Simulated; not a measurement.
# Offsets and T(E) for ZnSe/CdS, part 3 of 4

Aim: the band alignment of ZnSe/CdS and what a thin layer of the second crystal passes. The lead is ZnSe zinc blende(111) and the layer set into it CdS zinc blende(111), on a common net of side 4.2 Å (+3.5 % and +0.0 % against typed lattice constants near PBE's). Layer spacings come from each crystal relaxed along the normal on that net, and the joins take bond lengths estimated from both crystals. The first steps treat the bulk crystals alone. PBEsol has lattice constants of its own, so the true strain differs.

PBEsol DFT, plane waves, PAW files (the session's first sound run).

So far. Step 5 (Band edges, strain 0.0348, crystal ZnSe zinc …): The searched edges give 0.741 eV, against 0.754 eV on the mesh. Step 6 (Transmission through the layer, stack ZnSe 10 / CdS 2 …): At the listed wavevectors the lead's channels close after -0.32 eV and open again at +0.48 eV (grid energies). At +0.68 eV, 0.2 eV over the upper of these grid energies, the mean transmission is 0.96, and at -0.52 eV it is 0.91. In the worse lead the potential repeats within 21 meV, which the program lets pass.

**7. T(E) of the stack, stack ZnSe 10 / CdS 4, barrier thickness 6.75 Å**

Level of this step: PBEsol DFT, plane waves, PAW files; ballistic transmission by layer matching, the first crystal as both leads.

System of this step: ZnSe (10) / CdS (4). The cell holds 14 atoms: 5 Se, 5 Zn, 2 S and 2 Cd. Its edges and angles: a = 4.200 Å, b = 4.200 Å, c = 22.462 Å, α = 95.4°, β = 84.6°, γ = 120.0°. Regions: 0: ZnSe, 10 atoms (5 Se and 5 Zn); 1: CdS, 4 atoms (2 S and 2 Cd). The structure's axis is c.

A thicker layer on the same net, with the same lead.

input.yaml

```yaml
crystal:
  lattice:
    - [4.2, 0.0, 0.0]
    - [-2.1, 3.6373066959, 0.0]
    - [2.1, -1.2124355653, 22.3310949901]
  atoms:
    - { symbol: Se, position: [0.0, 0.0, 0.0] }
    - { symbol: Zn, position: [0.3228559535, 0.6771440465, 0.0314321395] }
    - { symbol: Se, position: [0.28638898, 0.71361102, 0.1408330601] }
    - { symbol: Zn, position: [0.6092449335, 0.3907550665, 0.1722651996] }
    - { symbol: Se, position: [0.5727779599, 0.4272220401, 0.2816661203] }
    - { symbol: Zn, position: [-0.1043660866, 0.1043660866, 0.3130982598] }
    - { symbol: Se, position: [-0.1408330601, 0.1408330601, 0.4224991804] }
    - { symbol: Zn, position: [0.1820228934, 0.8179771066, 0.4539313199] }
    - { symbol: Se, position: [0.1455559198, 0.8544440802, 0.5633322406] }
    - { symbol: Zn, position: [0.4684118733, 0.5315881267, 0.59476438] }
    - { symbol: S, position: [0.4340492324, 0.5659507676, 0.6978523029] }
    - { symbol: Cd, position: [-0.2441419676, 0.2441419676, 0.7324259027] }
    - { symbol: S, position: [-0.2819232175, 0.2819232175, 0.8457696526] }
    - { symbol: Cd, position: [0.0398855826, 0.9601144174, 0.8803432523] }
kpoints:
  mp_grid: { grid: [8, 8, 1] }
scf:
  occupations: { method: fermi_dirac, width: 0.02585 }
  max_iter: 120
hamiltonian:
  xc: pbesol
output:
  eigenvalues: true
  transmission:
    leads: [[4, 6]]
    kpoints: [[0.0, 0.0], [-0.0417, 0.0208]]
    e_range: [-1.87, 2.33]
    de: 0.05
  write_potential: true
  write_density: true
  volumetric_format: npy
  elf: true
```

On the command line:

```sh
> dft run input.yaml --threads 4 --pin off --max-ram 10240MiB --backend cpu --events-out ev --progress --plain --runs-dir out
```

Numbers of over 12 decimals in the logs are rounded to 6 here.

The log of the run:

```text
Warning: crystal.symmetry: narrowed to the stabiliser of the k-point mesh — unitary ops 6 → 2; excluded 4 operations that carry a point of the 8×8×1 mesh (shift [0, 0, 0]) off the mesh (the run samples exactly the mesh kpoints.mp_grid names, as under crystal.symmetry.detect: false, and its converged state has the mesh's symmetry, not the crystal's; ε∞, the Born charges and the force constants of a linear response (`dielectric:` by the response, `phonons.method: dfpt`) are averaged over those of the crystal's operations that the state keeps within a tolerance, where `mesh_tensors`, `unaveraged_element` or `gamma_mean_max_change_ev_ang2` stands beside them; [rest of the remark cut]
[...]
Crystal: 14 atoms, lattice volume = 341.145 Å³
Basis set: ecut = 420 eV, 6549 PW (Γ)
Bands: 116, of which v1, the nominal top of the filled ones, is band 96 counted from 1 (95 counted from 0)
Symmetry: 2 space group operations
k-points: 21 of 64 (time reversal used)
[...]
SCF iter   1: F=—  HF=-61672.274912 eV  |F-HF|=—  |Δ(HF+E_count)|=         —  Δρ=4.24e-3  dr2=9.66e-2  ethr=1.77e-3  ⟨swp⟩=6.3  Hψ=8845  notcnv=0  defer=20
[...]
SCF iter   9: F=-61672.250082 eV  HF=-61672.250082 eV  |F-HF|=5.81e-8  |Δ(HF+E_count)|=   1.84e-8  Δρ=3.73e-6  dr2=3.98e-8  ethr=5.21e-11  ⟨swp⟩=7.7  Hψ=10029  notcnv=0
SCF 1 converged in 9 iterations: F = -61672.250082 eV  dr2 = 3.98e-8
[...]
transmission: 12 of 56 steps passed
transmission: 20 of 56 steps passed
[...]
transmission: 56 of 56 steps passed
SCF converged after 9 iterations
Free energy (F): -61672.250082 eV
[...]
Internal energy: -61672.250082 eV  (E = F + TS)
E sigma→0 (E₀):  -61672.250082 eV
Fermi energy:    6.659822 eV
[...]
--- Band table (eV; the first three rows and the last of 21) ---
  k-point 0: bands = [... 92 lower, 5.8806, 6.0664, 6.0664, 6.2672, 7.0457, 8.0575, 8.0855, 8.1319, ... 16 higher]
  k-point 1: bands = [... 92 lower, 5.7499, 5.8252, 5.9470, 6.1958, 7.9800, 8.6020, 8.7179, 8.7716, ... 16 higher]
  k-point 2: bands = [... 92 lower, 5.5002, 5.5283, 5.7030, 5.8361, 8.8444, 9.0049, 9.3647, 9.5086, ... 16 higher]
  k-point 20: bands = [... 92 lower, 5.1847, 5.1890, 5.3224, 5.4148, 8.9542, 9.0295, 9.0734, 9.2332, ... 16 higher]
--- Transmission ---
  basis      : 127 plane waves across, 28 finite elements along
  points     : 2, as listed
[...]
channels       : 0.000000e0 a spin
[...]
slowest decay  : 0.0572 /Å at (0.0000, 0.0000)
  junction   : crystal 0 to crystal 0, 7.86 to 27.05 Å
    transmission   : 0.000000e0 a spin
[...]
```

Run time: 35 s. Hardware: 4 threads of Arm Neoverse V2, shared host; peak memory 1.5 GiB; 2.3 min of CPU time.

This step gave:

* free energy: -61672.2501 eV
* Fermi energy: 6.660 eV
* potential step in the lower lead: 37.8 meV

One spin. The transmission, mean over the listed wavevectors by energy, zero at the Fermi level:

energy (eV), transmission, mean over the listed wavevectors and a bar:
```
    -1.87       0.90 ##########
    -1.72       0.89 ##########
    -1.57       0.88 #########
    -1.42       1.49 ################
    -1.27       2.73 #############################
    -1.22       2.80 ##############################
    -1.17       2.65 ############################
    -1.02       1.96 #####################
    -0.87       1.52 ################
    -0.72       1.17 #############
    -0.57       0.86 #########
    -0.42       0.67 #######
    -0.27       0.13 #
    -0.12       0.00 
    -0.02       0.00 
     0.03       0.00 
     0.18       0.00 
     0.28       0.00 
     0.43       0.00 
     0.58       0.42 #####
     0.73       0.88 #########
     0.88       0.97 ##########
     1.03       0.99 ###########
     1.13       0.99 ###########
     1.18       0.99 ###########
     1.33       0.99 ###########
     1.48       0.98 ###########
     1.63       0.98 ###########
     1.73       0.99 ###########
     1.88       0.00 
     2.03       0.00 
     2.18       0.00 
     2.33       0.00
```

Electrostatic potential energy in the ca plane at fractional y = 0.000, with atoms of Se and Cd within 0.2 Å of it. With pseudopotentials it is smooth inside the atoms' cores, unlike the true potential.

Ten even steps from '0' (-20 eV) to '9' (11 eV), each cell a mean:
```
10027873236899999889999999999999986200158624
00005852323799999999999998888899998644589852
20016852322799999999999998656799998888899987
74368873224899999999999997534689988899999999
98889998667899999999999998544689987889999999
99999999877889998889999998767899988899999999
99999999852378874358999999988999998888999999
99999999720048842225899999999999998655789998
99999999841158842323899999999999985201378863
88899999875578862115899999999999983000058623
63468987778899986558999999999999984000047526
```
Columns run along c (16.0 Å, from fractional 0.29 to 1.00 of the cell; values clipped at the 3rd and 97th percentile), rows up along a (4.2 Å). Atoms in or near the plane, at fractional coordinates: Se at (0.00, 0.00), Cd at (0.88, 0.04).

Valence density in the ca plane at fractional y = 0.000, with atoms of Se and Cd within 0.2 Å of it. It is the smooth field of the valence electrons, not physical close to the nuclei.

Ten steps, logarithmic in the rise over the least value, from '0' (0 e/Å³) to '9' (20 e/Å³), each cell a mean:
```
35531123432100001111000000000000012577521248
47742234653200000000000000111000011233211124
35532224653200000000000001222100111111000012
12221123443100000000000011333210112211000001
01100012222100000000000001233210122210000000
00000001122110011111000001121100112210000000
00000000123211122322100000000000011111000000
00000000124321234542100000000000001232100011
00000000123321235653100000000000012576421123
11100001122211123442100000000000014799632247
22211112222110012222100000000000014799732359
```
Columns run along c (16.0 Å, from fractional 0.29 to 1.00 of the cell), rows up along a (4.2 Å). Atoms in or near the plane, at fractional coordinates: Se at (0.00, 0.00), Cd at (0.88, 0.04).

ELF in the ca plane at fractional y = 0.000, with atoms of Se and Cd within 0.2 Å of it. It is the smooth field of the valence electrons, not physical close to the nuclei.

Ten even steps from '0' (0.01) to '9' (0.82), each cell a mean:
```
37984000000000011210123799999620146776300000
89973000000000011200013898799830012332100011
99851001222100001210023898789840000000000111
65421124665310001122223799999730000110000121
22211257887520001222112478997520124432100111
11111368999631012332100145543212467775200011
32211268999731013442100012222223789998510001
86421147888631013432100011111124898899730000
99851014566420012222100012211224898899830000
69973001232100001221111245422223799999730000
16984000000000001122222588985322478998620000
```
Columns run along c (16.0 Å, from fractional 0.00 to 0.71 of the cell), rows up along a (4.2 Å).

At the listed wavevectors the lead's channels close after -0.27 eV and open again at +0.53 eV (grid energies). At +0.73 eV, 0.2 eV over the upper of these grid energies, the mean transmission is 0.88, and at -0.47 eV it is 0.72. In the worse lead the potential repeats within 38 meV, which the program flags as too much for a lead, so a field runs through the lead, as a polar stacking gives, or the lead is short.

**8. T(E) of the stack, stack ZnSe 10 / CdS 6, barrier thickness 10.05 Å**

System of this step: ZnSe (10) / CdS (6). The cell holds 16 atoms: 5 Se, 5 Zn, 3 S and 3 Cd. Its edges and angles: a = 4.200 Å, b = 4.200 Å, c = 25.749 Å, α = 85.3°, β = 94.7°, γ = 120.0°. Regions: 0: ZnSe, 10 atoms (5 Se and 5 Zn); 1: CdS, 6 atoms (3 S and 3 Cd). The structure's axis is c.

A thicker layer on the same net, with the same lead.

input.yaml

```yaml
crystal:
  lattice:
    - [4.2, 0.0, 0.0]
    - [-2.1, 3.6373066959, 0.0]
    - [-2.1, 1.2124355653, 25.6342513759]
  atoms:
    - { symbol: Se, position: [0.0, 0.0, 0.0] }
    - { symbol: Zn, position: [0.3424606279, 0.6575393721, 0.0273818838] }
    - { symbol: Se, position: [0.3742285715, 0.6257714285, 0.1226857144] }
    - { symbol: Zn, position: [0.7166891994, 0.2833108006, 0.1500675982] }
    - { symbol: Se, position: [0.7484571429, 0.2515428571, 0.2453714288] }
    - { symbol: Zn, position: [0.0909177709, -0.0909177709, 0.2727533126] }
    - { symbol: Se, position: [0.1226857144, -0.1226857144, 0.3680571433] }
    - { symbol: Zn, position: [0.4651463424, 0.5348536576, 0.3954390271] }
    - { symbol: Se, position: [0.4969142859, 0.5030857141, 0.4907428577] }
    - { symbol: Zn, position: [0.8393749138, 0.1606250862, 0.5181247415] }
    - { symbol: S, position: [0.8693096831, 0.1306903169, 0.6079290492] }
    - { symbol: Cd, position: [0.2126825312, -0.2126825312, 0.6380475937] }
    - { symbol: S, position: [0.2455953973, -0.2455953973, 0.7367861918] }
    - { symbol: Cd, position: [0.5889682454, 0.4110317546, 0.7669047363] }
    - { symbol: S, position: [0.6218811115, 0.3781188885, 0.8656433345] }
    - { symbol: Cd, position: [0.9652539596, 0.0347460404, 0.8957618789] }
kpoints:
  mp_grid: { grid: [8, 8, 1] }
scf:
  occupations: { method: fermi_dirac, width: 0.02585 }
  max_iter: 120
hamiltonian:
  xc: pbesol
output:
  eigenvalues: true
  transmission:
    leads: [[4, 6]]
    kpoints: [[0.0, 0.0], [-0.0417, 0.0208]]
    e_range: [-1.87, 2.33]
    de: 0.05
  write_potential: true
  write_density: true
  volumetric_format: npy
```

The log of the run:

```text
[...]
Crystal: 16 atoms, lattice volume = 391.606 Å³
Basis set: ecut = 420 eV, 7543 PW (Γ)
Bands: 131, of which v1, the nominal top of the filled ones, is band 109 counted from 1 (108 counted from 0)
Symmetry: 2 space group operations
k-points: 21 of 64 (time reversal used)
[...]
k-point 20: bands = [... 105 lower, 5.0682, 5.1980, 5.4370, 5.6468, 8.8609, 9.0410, 9.2812, 9.4715, ... 18 higher]
--- Transmission ---
  basis      : 127 plane waves across, 32 finite elements along
  points     : 2, as listed
[...]
channels       : 0.000000e0 a spin
[...]
slowest decay  : 0.0551 /Å at (0.0000, 0.0000)
  junction   : crystal 0 to crystal 0, 7.86 to 30.35 Å
    transmission   : 0.000000e0 a spin
[...]
[key lines of the parts left out:]
SCF converged after 9 iterations
Free energy (F): -70742.461624 eV
Fermi energy:    6.719335 eV
```

Wall time 45 s (4 threads); peak memory 1.8 GiB.

One spin. Table of transmission, mean over the listed wavevectors by energy, zero at the Fermi level:

```csv
energy (eV),"transmission, mean over the listed wavevectors"
-1.87,0.976
-1.77,0.958
-1.62,0.920
-1.52,0.901
-1.42,1.66
-1.37,2.22
-1.32,2.05
-1.17,1.89
-1.07,2.40
-1.02,2.60
-0.97,2.45
-0.87,1.45
-0.72,0.679
-0.62,0.829
-0.52,0.615
-0.37,0.445
-0.27,0.213
-0.17,0
-0.07,0
-0.02,0
0.08,0
0.18,0
0.28,0
0.38,0
0.53,0.130
0.63,0.398
0.73,0.750
0.83,0.915
0.98,0.982
1.08,0.995
1.18,0.999
1.28,1.000
1.33,0.999
1.43,0.996
1.53,0.979
1.63,0.931
1.78,0.591
1.88,0
1.98,0
2.08,0
2.23,0
2.33,0
```

At the listed wavevectors the lead's channels close after -0.27 eV and open again at +0.53 eV (grid energies). At +0.73 eV, 0.2 eV over the upper of these grid energies, the mean transmission is 0.75, and at -0.47 eV it is 0.55. In the worse lead the potential repeats within 50 meV, which the program flags as too much for a lead, so a field runs through the lead, as a polar stacking gives, or the lead is short.

**9. Transmission through the layer, stack ZnSe 10 / CdS 10, barrier thickness 16.66 Å**

System of this step: ZnSe (10) / CdS (10). The cell holds 20 atoms: 5 Se, 5 Zn, 5 S and 5 Cd. Cell: a = 4.200 Å, b = 4.200 Å, c = 32.332 Å, α = 93.7°, β = 86.3°, γ = 120.0°. Regions: 0: ZnSe, 10 atoms (5 Se and 5 Zn); 1: CdS, 10 atoms (5 S and 5 Cd). The structure's axis is c.

A thicker layer on the same net, with the same lead.

input.yaml

```yaml
crystal:
  lattice:
    - [4.2, 0.0, 0.0]
    - [-2.1, 3.6373066959, 0.0]
    - [2.1, -1.2124355653, 32.2405641475]
  atoms:
    - { symbol: Se, position: [0.0, 0.0, 0.0] }
    - { symbol: Zn, position: [0.326076284, 0.673923716, 0.021771148] }
    - { symbol: Se, position: [0.30081781, 0.69918219, 0.0975465699] }
    - { symbol: Zn, position: [0.626894094, 0.373105906, 0.1193177179] }
    - { symbol: Se, position: [0.6016356201, 0.3983643799, 0.1950931398] }
    - { symbol: Zn, position: [-0.0722880959, 0.0722880959, 0.2168642877] }
    - { symbol: Se, position: [-0.0975465699, 0.0975465699, 0.2926397097] }
    - { symbol: Zn, position: [0.2285297141, 0.7714702859, 0.3144108576] }
    - { symbol: Se, position: [0.2032712402, 0.7967287598, 0.3901862795] }
    - { symbol: Zn, position: [0.5293475242, 0.4706524758, 0.4119574275] }
    - { symbol: S, position: [0.5055465945, 0.4944534055, 0.4833602165] }
    - { symbol: Cd, position: [-0.1691024215, 0.1691024215, 0.5073072646] }
    - { symbol: S, position: [-0.1952712155, 0.1952712155, 0.5858136466] }
    - { symbol: Cd, position: [0.1300797684, 0.8699202316, 0.6097606947] }
    - { symbol: S, position: [0.1039109744, 0.8960890256, 0.6882670767] }
    - { symbol: Cd, position: [0.4292619584, 0.5707380416, 0.7122141248] }
    - { symbol: S, position: [0.4030931644, 0.5969068356, 0.7907205068] }
    - { symbol: Cd, position: [-0.2715558516, 0.2715558516, 0.8146675549] }
    - { symbol: S, position: [-0.2977246457, 0.2977246457, 0.893173937] }
    - { symbol: Cd, position: [0.0276263383, 0.9723736617, 0.917120985] }
kpoints:
  mp_grid: { grid: [8, 8, 1] }
scf:
  occupations: { method: fermi_dirac, width: 0.02585 }
  max_iter: 120
hamiltonian:
  xc: pbesol
output:
  eigenvalues: true
  dos: { projected: true, e_range: [-5, 7], de: 0.05 }
  transmission:
    leads: [[4, 6]]
    kpoints: [[0.0, 0.0], [-0.0417, 0.0208]]
    e_range: [-1.87, 2.33]
    de: 0.05
  write_potential: true
  write_density: true
  volumetric_format: npy
checkpoint:
  write: b10.run
  compress: false
  write_wavefunctions: false
```

The log of the run:

```text
[...]
Crystal: 20 atoms, lattice volume = 492.529 Å³
Basis set: ecut = 420 eV, 9461 PW (Γ)
Bands: 162, of which v1, the nominal top of the filled ones, is band 135 counted from 1 (134 counted from 0)
Symmetry: 2 space group operations
k-points: 21 of 64 (time reversal used)
[...]
k-point 20: bands = [... 131 lower, 5.2611, 5.3420, 5.5625, 5.7566, 8.9871, 9.1477, 9.3746, 9.4606, ... 23 higher]
--- Transmission ---
  basis      : 127 plane waves across, 40 finite elements along
  points     : 2, as listed
[...]
channels       : 0.000000e0 a spin
[...]
slowest decay  : 0.0521 /Å at (0.0000, 0.0000)
  junction   : crystal 0 to crystal 0, 7.86 to 36.96 Å
    transmission   : 0.000000e0 a spin
[...]
[key lines of the parts left out:]
SCF converged after 9 iterations
Free energy (F): -88882.884187 eV
Fermi energy:    6.807636 eV
```

Elapsed: 76 s, on 4 threads; peak memory 2.5 GiB.

At the listed wavevectors the lead's channels close after -0.22 eV and open again at +0.58 eV (grid energies). At +0.78 eV, 0.2 eV over the upper of these grid energies, the mean transmission is 0.86, and at -0.42 eV it is 0.24. In the worse lead the potential repeats within 66 meV, which the program flags as too much for a lead, so a field runs through the lead, as a polar stacking gives, or the lead is short.

**10. Comparing the runs**

Times are for 4 threads of Arm Neoverse V2, shared host. The series side by side:

```csv
no.,barrier thickness (Å),potential step in the lower lead (meV),time,memory (GiB)
1,3.44,20.8,16 s,0.97
2,6.75,37.8,35 s,1.5
3,10.05,50,45 s,1.8
4,16.66,66.2,76 s,2.5
```

The runs together. Table of transmission, mean over the listed wavevectors by energy, zero at the Fermi level:

```csv
energy (eV),3.44,6.75,10.05,16.66
-1.7700,0.937,0.893,0.958,0.915
-1.5200,1.40,0.955,0.901,0.982
-1.2700,2.02,2.73,1.84,2.44
-1.2200,2.07,2.80,1.80,1.98
-1.0700,2.16,2.17,2.40,2.56
-1.0200,2.19,1.96,2.60,2.43
-0.9200,2.22,1.65,1.95,1.56
-0.7700,1.89,1.23,0.885,0.714
-0.5200,0.911,0.769,0.615,0.406
-0.2700,0,0.127,0.213,0.123
-0.0200,0,0,0,0
0.2300,0,0,0,0
0.4800,0.439,0,0,0
0.7300,0.979,0.879,0.750,0.647
0.9800,0.995,0.986,0.982,0.993
1.1300,0.991,0.992,0.998,0.984
1.2300,0.983,0.990,1.000,0.981
1.2800,0.977,0.989,1.000,0.981
1.4800,1.01,0.983,0.991,0.989
1.5300,1.02,0.982,0.979,0.991
1.7300,0.482,0.989,0.788,0.886
1.9800,0,0,0,0
2.2300,0,0,0,0
```

**11. Aligning the bands**

This step: Band offsets by the line-up of averaged potentials, PBEsol DFT, plane waves, PAW files.

The middles of both crystals in the thickest stack are taken as bulk-like. The averaged potential there ties each bulk run's band edges to one scale.

align.yaml

```yaml
offset:
  left: { bulk: { run: ZnSe.run }, window: [4.408, 9.603], period: 3.145 }
  right: { bulk: { run: CdS.run }, window: [20.31, 25.863], period: 3.3032 }
  interface: { run: b10.run, axis: 3 }
```

On the command line:

```sh
> dft align-bands align.yaml -- --threads 4 --pin off
```

The log of the run:

```text
valence offset -0.425 eV, conduction offset -0.290 eV (right less left)
  left: levels by pbesol on the potential of pbesol; from 4.41 to 9.60 Å its average varies by 0.1001 eV and climbs by -0.1001; the bulk's density to 0.00 %
  right: levels by pbesol on the potential of pbesol; from 20.31 to 25.86 Å its average varies by 0.1182 eV and climbs by +0.1182; the bulk's density to 0.00 %
  line-up -0.2736 eV
  of the cell's run: the potential's macroscopic average varies by 0.1001 eV from 4.408 to 9.603 Å, more than 0.03 eV: the crystal is too thin there to have an interior, or the window reaches out of it, or the period is not the layers'; the potential's macroscopic average varies by 0.1182 eV from 20.310 to 25.863 Å, more than 0.03 eV: the crystal is too thin there to have an interior, or the window reaches out of it, or the period is not the layers'
```

Wall time 0.08 s (4 threads).

Numbers from this step:

```yaml
valence_band_offset: -0.4250 eV
conduction_band_offset: -0.2898 eV
line_up_of_the_mean_potentials: -0.2736 eV
climb_of_the_potential_across_the_left_window: -0.1001 eV
climb_of_the_potential_across_the_right_window: 0.1182 eV
```

The valence offset is -0.42 eV. The program warns that the averaged potential varies by up to 0.12 eV inside a window, over its limit of 0.03 eV, so these middles are not quite bulk-like. The climbs have opposite signs, a built-in field, so the offset depends on where the windows lie. By hand: the valence edge lies +1.303 eV from the mean potential in the first crystal and +1.152 eV in the second, and the means differ by -0.274 eV across the join, so the offset is (+1.152) − (+1.303) + (-0.274) = -0.425 eV.

**12. The alignment as a diagram**

This step: Band alignment, PBEsol DFT, plane waves, PAW files.

No new run: the edges on one scale.

Band alignment, in eV, zero at the valence edge of the left side:

```csv
,conduction bottom,valence top
ZnSe (PBEsol),0.74,0.00
CdS (PBEsol),0.45,-0.42
```

(Continued in part 4 of 4.)

[Logs are printed without paths, hosts, clocks, repeated set-up lines and the standing remarks that a program may print on its own settings, such as how far it seeks lower states.]

[Hosts, paths, dates, database ids (printed as entryN), source tags and the programs' standing remarks are cut or masked in the printed files.]
